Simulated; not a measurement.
## NiO2 monolayer: does it carry moments?

Aim: find out whether NiO2 monolayer keeps magnetic moments.

Main program and level: unnamed code; LDA with U = 6.3 eV on Ni d, ortho-atomic projectors; plane waves, U on orthogonalised atomic orbitals unless named otherwise, collinear spin, no spin–orbit coupling.

Report form: the programs' logs are mostly left out.

### Step 1. The structure

The cell holds 3 atoms: 1 Ni and 2 O. Cell: a = 2.815 Å, b = 2.814 Å, c = 17.091 Å, α = 90.0°, β = 90.0°, γ = 120.0°. It derives from NiO2. one layer cut from the bulk crystal, unrelaxed, 15 A of vacuum. Vacuum lies along c.

### Step 2. Probe run

One run in the crystal's own cell, under LDA with U = 6.3 eV on Ni d, ortho-atomic projectors, shows which elements keep a moment. Transition or f elements with 0.3 μB or more enter the spin model; moments induced on other atoms do not.

File input.yaml:

```yaml
crystal:
  lattice:
    - [2.814635362, -2.09e-07, 0.0]
    - [-1.406782362, 2.437236791, 0.0]
    - [0.0, 0.0, 17.090691]
  atoms:
    - { symbol: Ni, position: [0.0, 0.0, 0.5], spin: 2.0 }
    - { symbol: O, position: [0.676312, 0.338156, 0.561165] }
    - { symbol: O, position: [0.323688, 0.661844, 0.438835] }
magnetization:
  spin_polarized: true
kpoints:
  mp_grid: { grid: [10, 10, 1] }
hamiltonian:
  xc: lda
  hubbard:
    sites: [{ species: Ni, l: d, u_eff: 6.3 }]
    projectors: ortho-atomic
scf:
  occupations: { method: fermi_dirac, width: 0.05 }
output:
  eigenvalues: true
```

On the command line:

```
> dft run input.yaml --threads 4 --pin off --max-ram 8192MiB --backend cpu --events-out ev --progress --plain --runs-dir out
```

It took 18 s on 4 threads of Intel Xeon Platinum 8375C at 2.90GHz (Ice Lake), shared host; peak memory 0.67 GiB.

No atom keeps a moment above 0.05 μB.

The run ends non-magnetic; no element reaches 0.3 μB.

### Step 3. Parallel start

The parallel start is run again with a narrower occupation width, which is kinder to small moments.

input.yaml, as its differences from that of step 2:

```diff
@@ -19,3 +19,3 @@
 scf:
-  occupations: { method: fermi_dirac, width: 0.05 }
+  occupations: { method: fermi_dirac, width: 0.04 }
 output:
```

Wall time 12 s (4 threads); peak memory 0.67 GiB.

No atom keeps a moment above 0.05 μB.

The run ends non-magnetic.

### Step 4. Compensated q=(0,1/2,0) +− start

Some crystals lose a parallel moment but keep an opposed one, so this pattern is tried.

input.yaml, the sections that differ from step 3:

```yaml
crystal:
  lattice:
    - [2.814635362, -2.09e-07, 0.0]
    - [-2.813564724, 4.874473582, 0.0]
    - [0.0, 0.0, 17.090691]
  atoms:
    - { symbol: Ni, position: [0.0, 0.0, 0.5], spin: 2.0 }
    - { symbol: Ni, position: [0.0, 0.5, 0.5], spin: -2.0 }
    - { symbol: O, position: [0.676312, 0.169078, 0.561165] }
    - { symbol: O, position: [0.676312, 0.669078, 0.561165] }
    - { symbol: O, position: [0.323688, 0.330922, 0.438835] }
    - { symbol: O, position: [0.323688, 0.830922, 0.438835] }
kpoints:
  mp_grid: { grid: [10, 5, 1] }
output:
  eigenvalues: true
  write_density: true
  write_potential: true
  elf: true
  volumetric_format: npy
# magnetization, hamiltonian, scf: as in step 3
```

The job ended after 29 s (4 threads; peak memory 1 GiB).

No atom keeps a moment above 0.05 μB.

The run ends non-magnetic.

### Step 5. Compensated q=(1/2,0,0) +− start

This run holds the same structure in another cell (a 2.815 → 5.629 Å, b 5.628 → 2.814 Å).

input.yaml, the sections that differ from step 4:

```yaml
crystal:
  lattice:
    - [5.629270724, -4.18e-07, 0.0]
    - [-1.406782362, 2.437236791, 0.0]
    - [0.0, 0.0, 17.090691]
  atoms:
    - { symbol: Ni, position: [0.0, 0.0, 0.5], spin: 2.0 }
    - { symbol: Ni, position: [0.5, 0.0, 0.5], spin: -2.0 }
    - { symbol: O, position: [0.338156, 0.338156, 0.561165] }
    - { symbol: O, position: [0.838156, 0.338156, 0.561165] }
    - { symbol: O, position: [0.161844, 0.661844, 0.438835] }
    - { symbol: O, position: [0.661844, 0.661844, 0.438835] }
kpoints:
  mp_grid: { grid: [5, 10, 1] }
output:
  eigenvalues: true
# magnetization, hamiltonian, scf: as in step 4
```

It took 19 s on 4 threads; peak memory 0.89 GiB.

No atom keeps a moment above 0.05 μB.

The run ends non-magnetic.

### Step 6. Outcome

* start “parallel +”: non-magnetic
* start “compensated q=(0,1/2,0) +−”: non-magnetic
* start “compensated q=(1/2,0,0) +−”: non-magnetic

What this shows: NiO2 monolayer keeps no moment at this level from any start that finished.

[Logs and program files are shortened in this print: banners, set-up blocks, solver, clock and traceback lines can be left out without a mark of their own.]

[Logs are printed without paths, hosts, clocks, repeated set-up lines and the standing remarks that a program may print on its own settings, such as how far it seeks lower states.]

[Hosts, paths, dates, database ids (printed as entryN), source tags and the programs' standing remarks are cut or masked in the printed files.]

[Where a cell is said to come from a database of computed structures, the database is the Materials Project.]
